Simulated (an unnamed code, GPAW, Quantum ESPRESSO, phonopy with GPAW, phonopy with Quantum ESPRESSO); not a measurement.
# Na3TeCl (Pm-3m): zone-centre modes from displaced atoms, part 2 of 3

Is this structure of Na3TeCl (Pm-3m) stable at the zone centre, and do the programs agree?

unnamed code; DFT PBE, scalar-relativistic, plane waves, PAW (first level; the others are named where they enter).

So far. Step 4 (Relaxation): Little changed from the start: no atom moved by 0.005 Å and no cell edge by 0.1 %. Step 5 (Tight relaxation): The pressure is down to 0.001 GPa, small enough for phonons.

The structure was built from a prototype and need not be the compound's stable phase.

### 6. Linear response in the unnamed code

Linear response needs no supercell and no finite shift, so it serves as the reference. The response to a field is asked too, for the Born charges and infrared strengths.

File input.yaml:

```yaml
crystal:
  lattice:
    - [5.8123678063, 0.0, 0.0]
    - [0.0, 5.8123678063, 0.0]
    - [0.0, 0.0, 5.8123678063]
  atoms:
    - { symbol: Cl, position: [0.0, 0.0, 0.0] }
    - { symbol: Te, position: [0.5, 0.5, 0.5] }
    - { symbol: Na, position: [0.5, 0.5, 0.0] }
    - { symbol: Na, position: [0.5, 0.0, 0.5] }
    - { symbol: Na, position: [0.0, 0.5, 0.5] }
kpoints:
  mp_grid: { grid: [4, 4, 4] }
hamiltonian:
  xc: pbe
scf:
  occupations: { method: fixed }
output:
  eigenvalues: true
phonons:
  method: dfpt
  dielectric: true
  rigid_motions: translations
```

Started as:

```
> dft run input.yaml --threads 2 --pin off --max-ram 5120MiB --backend cpu --events-out ev --progress --plain --runs-dir out
```

Numbers of over 12 decimals in the logs are rounded to 6 here.

The program printed:

```text
[...]
Crystal: 5 atoms, lattice volume = 196.363 Å³
Basis set: ecut = 420 eV, 3887 PW (Γ), exchange–correlation on 80×80×80 points (8 copies of the dense FFT grid, shifted against one another)
Bands: 30, of which v1, the nominal top of the filled ones, is band 25 counted from 1 (24 counted from 0)
Symmetry: 48 space group operations
k-points: 30 of 64 (irreducible under 2 space group operations, time reversal used)
[...]
SCF iter   1: F=—  HF=-12523.633829 eV  |F-HF|=—  |Δ(HF+E_count)|=         —  Δρ=8.92e-4  dr2=6.44e-3  ethr=1.77e-3  ⟨swp⟩=5.6  Hψ=3170  notcnv=0  defer=68
[...]
SCF iter  10: F=-12523.631170 eV  HF=-12523.631170 eV  |F-HF|=3.64e-12  |Δ(HF+E_count)|=  1.15e-10  Δρ=3.24e-8  dr2=1.80e-12  ethr=1.00e-12  ⟨swp⟩=13.4  Hψ=5659  notcnv=0
SCF 1 converged in 10 iterations: F = -12523.631170 eV  dr2 = 1.80e-12
[...]
DFPT response loops at Γ: preconditioner auto → none (the input reference at scf.mixing.eps_inf says where Resta's filter doesn't serve); β = 0.50; Broyden in place of MSR1
── the response to a field inside a basis, on 6×6×6 k-points: an SCF that follows is theirs, and a resumed run solves both again ──
Bands: 26, of which v1, the nominal top of the filled ones, is band 25 counted from 1 (24 counted from 0)
k-points: 10 of 216
[...]
Eigensolver: Dense (10 Hₖ)
SCF iter   1: F=—  HF=-12523.616555 eV  |F-HF|=—  |Δ(HF+E_count)|=         —  Δρ=9.34e-5  dr2=4.17e-6  ethr=1.00e-1
[...]
SCF iter   3: F=-12523.616560 eV  HF=-12523.616560 eV  |F-HF|=3.13e-8  |Δ(HF+E_count)|=   1.54e-6  Δρ=6.94e-6  dr2=5.86e-8  ethr=2.47e-9
SCF 1 converged in 3 iterations: F = -12523.616560 eV  dr2 = 5.86e-8
[...]
WARN: field response: ε∞ stands inside a basis, on 6×6×6 points; the force constants stand on the 4×4×4 k-mesh, whose period is 13.32 times the interband length at k = (0.0000, 0.0000, 0.0000), direct gap 2.571 eV, under 14: take them and everything formed from them as unconverged, and compare with a denser kpoints.mp_grid
SCF converged after 10 iterations
Free energy (F): -12523.631170 eV
[...]
Internal energy: -12523.631170 eV  (E = F + TS)
E sigma→0 (E₀):  -12523.631170 eV
Fermi energy:    0.174066 eV
[...]
--- Band table (eV; the first three rows and the last of 30) ---
  k-point 0: bands = [... 21 lower, -0.4382, 0.1741, 0.1741, 0.1741, 2.7449, 4.8834, 4.8834, 7.4845, ... 1 higher]
  k-point 1: bands = [... 21 lower, -0.3664, -0.1804, 0.1072, 0.1072, 3.3626, 5.1393, 5.2415, 6.7920, ... 1 higher]
  k-point 2: bands = [... 21 lower, -0.2604, -0.2604, 0.0058, 0.0058, 4.1933, 5.0390, 5.6446, 6.4290, ... 1 higher]
  k-point 29: bands = [... 21 lower, -0.4860, -0.3924, -0.3924, -0.3924, 5.1321, 5.1321, 5.1321, 6.9008, ... 1 higher]
--- Phonons (Γ-DFPT): 4 representative perturbations + reference, on 30 of 64 k-points (Σ response iterations 13) ---
  k mesh reduced under 2 symmetry operations, with k and −k counted as one. Each operation leaves every solved perturbation unchanged. A smaller set is not considered because the run solves the response to a homogeneous field
  ASR residual: 6.238e-4 → 0.000e0 eV/Å²; symmetrization residual: 1.046e-5 eV/Å²
  ASR residual per site (eV/Å²): 1.97e-6 2.84e-4 6.24e-4 6.24e-4 6.24e-4
  Γ frequencies (cm⁻¹): -92.19 -92.19 -92.19 -64.41 -64.41 -64.41 0.00 0.00 0.00 67.40 67.40 67.40 258.57 258.57 258.57
  ε∞ (high-frequency dielectric tensor):
        2.818860    -0.000000     0.000000
       -0.000000     2.818860     0.000000
        0.000000     0.000000     2.818860
  softest optical mode at Γ: -92.19 cm⁻¹; the repairs (sum rule, projections) moved no ω² at Γ by more than (3.04 cm⁻¹)²
  Born effective charges Z* (e; rows j = field, columns β = displacement):
    site 0:
        -1.44367    0.00000    0.00000
         0.00000   -1.44367    0.00000
         0.00000    0.00000   -1.44367
    site 1:
        -1.48941   -0.00000    0.00000
        -0.00000   -1.48941    0.00000
         0.00000    0.00000   -1.48941
    site 2:
         0.78726   -0.00000    0.00000
        -0.00000    0.78726    0.00000
        -0.00000    0.00000    1.35856
    site 3:
         0.78726   -0.00000    0.00000
        -0.00000    1.35856    0.00000
         0.00000    0.00000    0.78726
    site 4:
         1.35856    0.00000    0.00000
         0.00000    0.78726    0.00000
         0.00000    0.00000    0.78726
  Z* charge neutrality: 1.366e-4 e pre-enforcement
  solved inside a basis spanned on kpoints, on 6×6×6 k-points, its susceptibility summed on 8×8×8: ε∞ is read to err by 6.2e-3, Z* by 1.7e-2 e (field_mesh: kpoints solves on kpoints); Z* is corrected for what the basis lacks
  optical modes at Γ without the LO–TO term, one row a degenerate level:
      ω (cm⁻¹)  modes    IR ((D/Å)²/amu)
        -92.19      3             8.1736
        -64.41      3             0.0000
         67.40      3             0.0003
        258.57      3             6.3869
  optical modes at Γ + LO–TO along q̂ = [1.0000, 0.0000, 0.0000]:
      ω (cm⁻¹)  modes    IR ((D/Å)²/amu)
        -92.19      2             5.4491
        -64.41      3             0.0000
         28.96      1             2.1216
         67.40      2             0.0002
         67.41      1             0.0008
        258.57      2             4.2579
        276.08      1             2.7312
  optical modes at Γ + LO–TO along q̂ = [0.0000, 1.0000, 0.0000]:
      ω (cm⁻¹)  modes    IR ((D/Å)²/amu)
        -92.19      2             5.4491
        -64.41      3             0.0000
         28.96      1             2.1216
         67.40      2             0.0002
         67.41      1             0.0008
        258.57      2             4.2579
        276.08      1             2.7312
  optical modes at Γ + LO–TO along q̂ = [0.0000, 0.0000, 1.0000]:
      ω (cm⁻¹)  modes    IR ((D/Å)²/amu)
        -92.19      2             5.4491
        -64.41      3             0.0000
         28.96      1             2.1216
         67.40      2             0.0002
         67.41      1             0.0008
        258.57      2             4.2579
        276.08      1             2.7312
```

It took 64 s on 2 threads of Arm Neoverse V2, shared host; peak memory 1.1 GiB.

Numbers from this step:

| Item | Value |
| --- | --- |
| sum-rule residual before enforcement | 6.24e-4 eV/Å² |
| miss of the charge sum rule | 1.37e-4 e |
| estimated error of the dielectric tensor | 0.006184 |
| estimated error of the Born charges | 0.01724 e |
| highest optical zone-centre mode (no LO-TO term) | 258.6 cm⁻¹ |
| lowest optical zone-centre mode | -92.19 cm⁻¹ |
| mean high-frequency dielectric constant | 2.819 |
| largest Born charge in size (third of the trace) | 1.489 e |
| highest mode moved by the LO-TO term | 276.1 cm⁻¹ |

No LO-TO term; unit eigenvectors of the mass-weighted matrix. Modes at Γ, with each element's share of the kinetic energy (negative means imaginary):

| mode | frequency (cm⁻¹) | symmetry | Cl % | Te % | Na % |
| --- | --- | --- | --- | --- | --- |
| 1 | -92.2 | T1u | 49 | 0 | 51 |
| 2 | -92.2 | T1u | 49 | 0 | 51 |
| 3 | -92.2 | T1u | 49 | 0 | 51 |
| 4 | -64.4 | T2u | 0 | 0 | 100 |
| 5 | -64.4 | T2u | 0 | 0 | 100 |
| 6 | -64.4 | T2u | 0 | 0 | 100 |
| 7 | 0.0 | T1u | 15 | 55 | 30 |
| 8 | 0.0 | T1u | 15 | 55 | 30 |
| 9 | 0.0 | T1u | 15 | 55 | 30 |
| 10 | 67.4 | T1u | 36 | 32 | 32 |
| 11 | 67.4 | T1u | 36 | 32 | 32 |
| 12 | 67.4 | T1u | 36 | 32 | 32 |
| 13 | 258.6 | T1u | 0 | 13 | 87 |
| 14 | 258.6 | T1u | 0 | 13 | 87 |
| 15 | 258.6 | T1u | 0 | 13 | 87 |

Displacements in mode 2 (-92.2 cm⁻¹), the largest set to 1:
```
Cl1 -0.35  0.29  1.00
Te2 -0.02  0.01  0.05
Na3  0.32 -0.26  0.00
Na4  0.32  0.00 -0.90
Na5  0.00 -0.26 -0.90
```

Displacements in mode 14 (258.6 cm⁻¹), the largest set to 1:
```
Cl1 -0.01  0.00  0.00
Te2 -0.16  0.00  0.00
Na3 -0.04  0.00  0.00
Na4 -0.04  0.00  0.00
Na5  1.00  0.00  0.00
```

Transverse modes; imaginary modes left out. Lines of the infrared spectrum (strongest = 100):

| position (cm⁻¹) | label | IR intensity ((D/Å)²/amu), degenerate modes summed, relative |
| --- | --- | --- |
| 67 | T1u | 0.0 |
| 259 | T1u | 100 |

The lowest optical mode at Γ is imaginary, 92i cm⁻¹.

### 7. The level's own cell, Quantum ESPRESSO PBE

A level has its own equilibrium cell, which is sought here. Plane waves with JTH PAW potentials: the basis doesn't move with the atoms and converges with the cutoff.

This step: DFT PBE, scalar-relativistic, plane waves, JTH PAW pseudopotentials (Quantum ESPRESSO 7.5).

File relax.py:

```python
import os
import numpy as np
from ase.io import read, write
from ase.calculators.espresso import Espresso, EspressoProfile
from ase.constraints import FixSymmetry
from ase.optimize import BFGS
from ase.filters import FrechetCellFilter

def calculator(label):
    return Espresso(profile=EspressoProfile(command='mpirun -n 2 pw.x -nk 2', pseudo_dir=os.path.abspath('pseudo')), directory=label,
                    pseudopotentials={'Cl': 'Cl.upf', 'Te': 'Te.upf', 'Na': 'Na.upf'}, kpts=(4, 4, 4),
                    input_data=dict(ecutwfc=50.0, ecutrho=250.0, occupations='smearing', smearing='gaussian', degauss=0.002, conv_thr=1e-10,
                                    mixing_beta=0.7, electron_maxstep=200, tprnfor=True, tstress=True))

atoms = read('POSCAR')
atoms.set_constraint(FixSymmetry(atoms, symprec=1e-3))
atoms.calc = calculator('relax')
opt = BFGS(FrechetCellFilter(atoms), trajectory='relax.traj')
if not opt.run(fmax=0.002, steps=80):
    raise RuntimeError('relaxation not converged')
print('cell', atoms.cell.cellpar().round(4), 'volume per atom', round(atoms.get_volume() / len(atoms), 4))
```

File POSCAR:

```
Cl Te Na
 1.0000000000000000
     5.8123678063000002    0.0000000000000000    0.0000000000000000
     0.0000000000000000    5.8123678063000002    0.0000000000000000
     0.0000000000000000    0.0000000000000000    5.8123678063000002
 Cl  Te  Na 
   1   1   3
Direct
  0.0000000000000000  0.0000000000000000  0.0000000000000000
  0.5000000000000000  0.5000000000000000  0.5000000000000000
  0.5000000000000000  0.5000000000000000  0.0000000000000000
  0.5000000000000000  0.0000000000000000  0.5000000000000000
  0.0000000000000000  0.5000000000000000  0.5000000000000000
```

Started as:

```
> python relax.py
```

The program printed:

```text
[clock times left out]
Step          Energy          fmax
BFGS:    0   -10477.009688        0.066131
BFGS:    1   -10477.009585        0.064076
BFGS:    2   -10477.007057        0.012888
BFGS:    3   -10477.003618        0.003842
BFGS:    4   -10477.004145        0.000141
cell [ 5.7705  5.7705  5.7705 90.     90.     90.    ] volume per atom 38.431
```

Relaxation path:

| step | energy less that of the first step (eV) | volume (Å³) |
| --- | --- | --- |
| 1 | 0.0000 | 196.36 |
| 2 | 0.0001 | 196.25 |
| 3 | 0.0026 | 192.81 |
| 4 | 0.0061 | 191.96 |
| 5 | 0.0055 | 192.15 |

| conventional cell, symmetrised | before | after | change |
| --- | --- | --- | --- |
| a (Å) | 5.812 | 5.771 | -0.7 % |
| b (Å) | 5.812 | 5.771 | -0.7 % |
| c (Å) | 5.812 | 5.771 | -0.7 % |
| volume (Å³/atom) | 39.27 | 38.43 | -2.1 % |

The relaxed structure:

```xyz
5
Lattice="5.7705 0.0000 0.0000 0.0000 5.7705 0.0000 0.0000 0.0000 5.7705" Properties=species:S:1:pos:R:3 pbc="T T T"
Cl    0.0000    0.0000    0.0000
Te    2.8853    2.8853    2.8853
Na    2.8853    2.8853    0.0000
Na    2.8853    0.0000    2.8853
Na    0.0000    2.8853    2.8853
```

Worked out from the results:

- volume per atom: 38.43 Å³

Its volume is 2.1 % below that of the first level. The energy was lower at 196.4 Å³ than at the end (192.2 Å³): at this cutoff Pulay stress pulls the cell too small.

### 8. Forces on displaced atoms, Quantum ESPRESSO PBE (own cell)

At the zone centre all cells move alike, so single atoms of the unit cell are moved, by 0.01 Å along the few directions that symmetry leaves unlike.

File forces.py:

```python
import os
import numpy as np
from ase.io import read, write
from ase.calculators.espresso import Espresso, EspressoProfile
from glob import glob

def calculator(label):
    return Espresso(profile=EspressoProfile(command='mpirun -n 2 pw.x -nk 2', pseudo_dir=os.path.abspath('pseudo')), directory=label,
                    pseudopotentials={'Cl': 'Cl.upf', 'Te': 'Te.upf', 'Na': 'Na.upf'}, kpts=(4, 4, 4),
                    input_data=dict(ecutwfc=50.0, ecutrho=250.0, occupations='smearing', smearing='gaussian', degauss=0.002, conv_thr=1e-10,
                                    mixing_beta=0.7, electron_maxstep=200, tprnfor=True, tstress=False))

forces = []
for name in sorted(glob('POSCAR-*')):
    atoms = read(name, format='vasp')
    atoms.calc = calculator(name.replace('POSCAR', 'disp'))
    forces.append(atoms.get_forces())
    print(name, 'energy', round(atoms.get_potential_energy(), 6), 'eV  largest force', round(float(abs(forces[-1]).max()), 5), 'eV/A', flush=True)
np.save('forces.npy', np.array(forces))
```

File POSCAR:

```
Cl Te Na
 1.0000000000000000
     5.7705480000000007    0.0000000000000000    0.0000000000000000
     0.0000000000000000    5.7705480000000007    0.0000000000000000
     0.0000000000000000    0.0000000000000000    5.7705480000000007
 Cl  Te  Na 
   1   1   3
Direct
  0.0000000000000000  0.0000000000000000  0.0000000000000000
  0.5000000000000000  0.5000000000000000  0.5000000000000000
  0.5000000000000000  0.5000000000000000  0.0000000000000000
  0.5000000000000000  0.0000000000000000  0.5000000000000000
  0.0000000000000000  0.5000000000000000  0.5000000000000000
```

File displace.py:

```python
import phonopy
from phonopy.interface.calculator import read_crystal_structure, write_supercells_with_displacements

cell, info = read_crystal_structure('POSCAR', interface_mode='vasp')
ph = phonopy.Phonopy(cell, supercell_matrix=[1, 1, 1], primitive_matrix='P')
ph.generate_displacements(distance=0.01)
write_supercells_with_displacements('vasp', ph.supercell, ph.supercells_with_displacements)
ph.save('phonopy_disp.yaml')
print(len(ph.supercells_with_displacements), 'displaced supercells of', len(ph.supercell), 'atoms')
```

Started as:

```
> python displace.py
> python forces.py
```

The program printed:

```text
POSCAR-001 energy -10477.004155 eV  largest force 0.0039 eV/A
POSCAR-002 energy -10477.00389 eV  largest force 0.05098 eV/A
POSCAR-003 energy -10477.004024 eV  largest force 0.03803 eV/A
```

The largest force components lie between 0.0039 and 0.051 eV/Å; forces this small want a tight SCF.

(Continued in part 3 of 3.)

[Host names and launcher messages were left out of these logs when they were recorded.]

[Logs are printed without paths, hosts, clocks, repeated set-up lines and the standing remarks that a program may print on its own settings, such as how far it seeks lower states.]

[Hosts, paths, dates, database ids (printed as entryN), source tags and the programs' standing remarks are cut or masked in the printed files.]
